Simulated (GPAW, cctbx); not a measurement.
# MgPd: deformation density and structure factors from DFT

Aim: compute the bonding part of the density of MgPd, find which reflections carry it, and see how it biases an ordinary refinement.

The structure was built from the caesium chloride structure type, with a starting volume within about 10 % of a database entry's, and then relaxed; it need not be the stable form. All numbers below are calculated.

## Step 1: Find the equilibrium geometry

The density hangs on the geometry, so cell and atoms are relaxed first, with the symmetry held. The cutoff is set higher than for the density because stress converges slowly with plane waves.

Settings: GPAW 26.7.0, PBE, 570 eV, 6×6×6 k-points, Fermi–Dirac width 0.1 eV, BFGS to 0.03 eV/Å.

```text
cell
1.0
     3.267585228    0.000000000    0.000000000
     0.000000000    3.267585228    0.000000000
     0.000000000    0.000000000    3.267585228
Mg Pd
1 1
Direct
0.000000000 0.000000000 0.000000000
0.500000000 0.500000000 0.500000000
```

```console
$ OMP_NUM_THREADS=1 gpaw python run.py > gpaw.log
```

```text
BFGS:    0       -6.885001        0.599910
BFGS:    1       -6.898863        0.498144
BFGS:    2       -6.926559        0.053931
BFGS:    3       -6.927032        0.002026
cell  3.1926 3.1926 3.1926  90.00 90.00 90.00
volume 32.542 A^3, largest force 0.000 eV/A, largest stress 0.02 GPa
```

After 3 steps the volume has changed by -6.7 % and the energy by -0.042 eV; the largest stress left is 0.02 GPa. It took 58 s on 1 core of Intel(R) Xeon(R) Processor @ 2.80GHz (Skylake/Cascade Lake) (shared host), peak memory 0.18 GiB.

Relaxed structure: Pm-3m (no. 221), a = 3.1926 Å, b = 3.1926 Å, c = 3.1926 Å, α = 90.00°, β = 90.00°, γ = 90.00°.

```
atom  mult.    x    y    z
 Pd1      1  1/2  1/2  1/2
 Mg1      1    0    0    0
```

## Step 2: Density and charge transfer

X-rays see the whole electron density, so the PAW density is rebuilt with its core regions. Subtracting spherical free atoms from the same code cancels the cores and leaves the deformation density Δρ, the part due to bonding.

Settings: PBE, 450 eV, 7×7×7 k-points, Fermi–Dirac width 0.1 eV; primitive cell of 2 atoms.

```console
$ OMP_NUM_THREADS=1 gpaw python run.py > gpaw.log
```

```text
|iter:   1|       0s |   -9.039805 | +0.47 |       |
|iter:   2|       1s |   -8.163148 | -1.48 | -0.95 |
|iter:   3|       2s |   -6.932172 | -0.90 | -1.06 |
...
|iter:   7|       4s |   -6.910523c| -5.92 | -3.63 |
|iter:   8|       5s |   -6.910516c| -7.11 | -4.12c|
|iter:   9|       5s |   -6.910515c| -7.54c| -4.94c|
```

```text
grid (32, 32, 32)  electrons 58.000  moved by bonding 0.499 e
deformation density beyond 0.5 A of the nuclei: max 0.047, min -0.251 e/A^3
atom        x       y       z   Voronoi charge  moment
Pd1    0.5000  0.5000  0.5000      0.077       0.00
Mg2    0.0000  0.0000  0.0000     -0.077       0.00
mean inner potential of superposed free atoms 19.027 V
total magnetic moment 0.000 muB
```

Deformation density in a plane through the shortest contact of the Pd atom at the origin, in 0.01 e/Å³ (clipped at ±99); x from -1.6 to 4.4 Å, y from 2.4 down to -2.4 Å:

```text
  . -12   0   2  -1  -1   .   .  -2   0   3  -4 -13   .   . -11
-20  -9   2   3   0  -3  -1  -2  -3   0   3   0  -8 -12 -20  -7
 -2   2   4   4   2   1  -1  -1   0   1   2   3   2  -2  -2   2
  3   4   4   3   2   3   3   2   1   1   0   1   2   3   4   5
  3   4   1  -8  -9  -5   1   3   2  -1  -3  -3  -2   0   3   4
  1   3  -6 -23   . -14  -6   3   1  -2  -1   .  -1  -2   2   3
  1   3  -7   .   .   .  -7   2   1  -3   .   .   .  -2   1   2
  1   3  -5 -14   . -24  -7   3   1  -2   0   .  -1  -2   1   3
  1   3   1  -5  -8  -9   0   4   3   0  -2  -3  -3  -1   2   3
  1   2   2   3   2   3   4   5   4   3   2   1   0   1   1   2
  0  -1  -1   1   2   4   4   2  -2  -1   2   3   2   1  -1  -1
 -3  -2  -1  -3   0   3   2  -8 -20 -11  -8   1   3   0  -3  -2
 -2   .   .  -1  -2   2   0 -12   .   . -14  -3   3   0  -2   .
```

Atoms in or within 0.15 Å of the plane: Pd (0.0, 0.0), Mg (2.8, 0.0) Å. Dots mark points within about 0.45 Å of a nucleus; large values next to them are atomic features.

Mg gains most (-0.08 e) and Pd loses most (+0.08 e), which isn't the order of electronegativity: valence and coordination count too, and Voronoi cells cut space at the midplane whatever the atoms' sizes. Along the shortest contact from the Pd atom at the map's origin, Pd–Mg at 2.76 Å, Δρ is +0.03 e/Å³ at the midpoint: little piles up between the atoms, as is usual in a metallic crystal, which this run finds. At the midpoints of other shortest contacts it is +0.05 (Pd–Pd, 3.19 Å) and +0.01 (Mg–Mg, 3.19 Å) e/Å³. Point values carry grid noise of about 0.01 e/Å³. The run needed 9 iterations, 11 s.

## Step 3: From the density to structure factors

The Fourier components of Δρ, added to those of the free atoms, give the static X-ray structure factors; the Mott–Bethe relation turns them into the Fourier components V of the potential that fast electrons feel.

```text
static structure factors of the conventional cell: F in electrons, V (Mott-Bethe) in volts
   h  k  l      d  |F| table  |F| free   |F| DFT   change   |V| free  |V| DFT  change %
   0  1  0  3.1926    30.564    30.454    30.276   -0.178     5.091    5.347      5.0
   0  1  1  2.2575    44.405    44.349    44.044   -0.304     9.799   10.018      2.2
   1  1  1  1.8432    25.266    25.281    25.129   -0.152     4.172    4.245      1.7
   0  2  0  1.5963    38.135    38.113    38.055   -0.058     7.138    7.159      0.3
   0  2  1  1.4278    22.271    22.320    22.299   -0.021     3.354    3.360      0.2
   1  2  1  1.3034    34.027    34.037    34.102    0.066     5.734    5.718     -0.3
   0  2  2  1.1288    31.061    31.099    31.175    0.076     4.828    4.814     -0.3
   1  2  2  1.0642    19.129    19.215    19.272    0.058     2.359    2.349     -0.4
   0  3  0  1.0642    19.129    19.215    19.226    0.012     2.359    2.357     -0.1
   0  3  1  1.0096    28.819    28.868    28.901    0.032     4.182    4.178     -0.1
   1  3  1  0.9626    18.236    18.309    18.342    0.032     2.048    2.044     -0.2
   2  2  2  0.9216    27.066    27.110    27.161    0.051     3.696    3.690     -0.2
```

The largest X-ray change is -0.30 e on 011, 0.7 % of |F|. For electrons V goes as (Z − F)/g², so a change of F counts against Z − F, which is small at low angle and wherever the atoms' terms cancel: |V| of 010 moves by +5.0 % (5.09 to 5.35 V) against -0.6 % in |F|. The last three rows change by 0.05 e or less, against 0.30 e at the top: the effect is concentrated at low angle. The tabulated Hartree–Fock atoms differ from the free DFT atoms by up to 0.11 e, so the choice of reference atom matters too.

## Step 4: Which functional?

The same geometry is run with other functionals, to see whether the bonding signal is larger than the spread between approximations. Free atoms are LDA for LDA and PBE otherwise. Any other changed setting is in the row's label.

| run | ΔF 011 (e) | ΔF 010 (e) | ΔF 111 (e) | q(Mg) (e) | moved (e) | time |
| --- | --- | --- | --- | --- | --- | --- |
| PBE | -0.304 | -0.178 | -0.152 | -0.077 | 0.499 | 11 s |
| LDA | -0.304 | -0.171 | -0.158 | -0.065 | 0.493 | 10 s |
| RPBE | -0.298 | -0.170 | -0.150 | -0.071 | 0.500 | 14 s |

At the base's settings ΔF(011) spans -0.304 to -0.298 e, a spread of 2 % of the PBE value; over the three listed reflections the spread is at most 5 %, so sign and size hold across the functionals. Times are from shared hosts.

## Step 5: Refining ordinary atoms against data with bonding

Routine crystallography fits spherical atoms. To see the bias, intensities are simulated from tabulated atoms plus the DFT change ΔF, so that bonding alone can misfit (1502 reflections of the full sphere, merged to the counts below, to 0.45 Å, 1 % proportional noise plus counting noise, assumed isotropic U as listed, Δρ smeared by the mean U) and refined with cctbx over different ranges.

| range | data | R1 | GooF | U Pd1 (true 0.0085) | U Mg1 (true 0.0133) | largest shift (Å) | Δρ max, min (e/Å³) |
| --- | --- | --- | --- | --- | --- | --- | --- |
| all data | 60 | 0.0024 | 1.31 | 0.0085 | 0.0133 | 0.0000 | 0.10, -0.24 |
| low resolution, d > 0.84 | 14 | 0.0023 | 1.63 | 0.0082 | 0.0131 | 0.0000 | 0.10, -0.07 |
| high order, d < 0.75 | 41 | 0.0018 | 0.88 | 0.0085 | 0.0134 | 0.0000 | 0.11, -0.09 |
| occupancies free, d > 0.7 | 21 | 0.0027 | 1.81 | 0.0084 | 0.0133 | 0.0000 | 0.08, -0.12 |

With all data GooF is 1.31, so the misfit of spherical atoms stands above the noise; the top residual peak lies 1.60 Å from Pd and 1.60 Å from Pd, between them. No U is off by more than 3 s.u. at low resolution. Symmetry fixes every coordinate, so the shifts are zero by construction. With Pd1 held at 1 and the scale free, the other occupancies refine to Mg1 1.004(0.007), within three s.u. of full.

## Step 6: Answer

Bonding moves 0.50 e in the primitive cell of MgPd and changes the structure factors of the conventional cell in the table above by at most 0.30 e (011, 0.7 %). The shortest bond, Pd–Mg, has Δρ = +0.03 e/Å³ at its midpoint, with no localised bond charge. At the base's settings ΔF(011) spans -0.304 to -0.298 e, a spread of 2 % of the PBE value; over the three listed reflections the spread is at most 5 %, so sign and size hold across the functionals. With all data GooF is 1.31, so the misfit of spherical atoms stands above the noise. Limits: static density, frozen cores, no spin–orbit coupling.

[Outputs are excerpts: Python notices, other lines and further rows are left out; steps that failed or that the build refused (PBEsol, TPSS) are not shown.]

[Logs are printed without paths, hosts, clocks, repeated set-up lines and the standing remarks that a program may print on its own settings, such as how far it seeks lower states.]
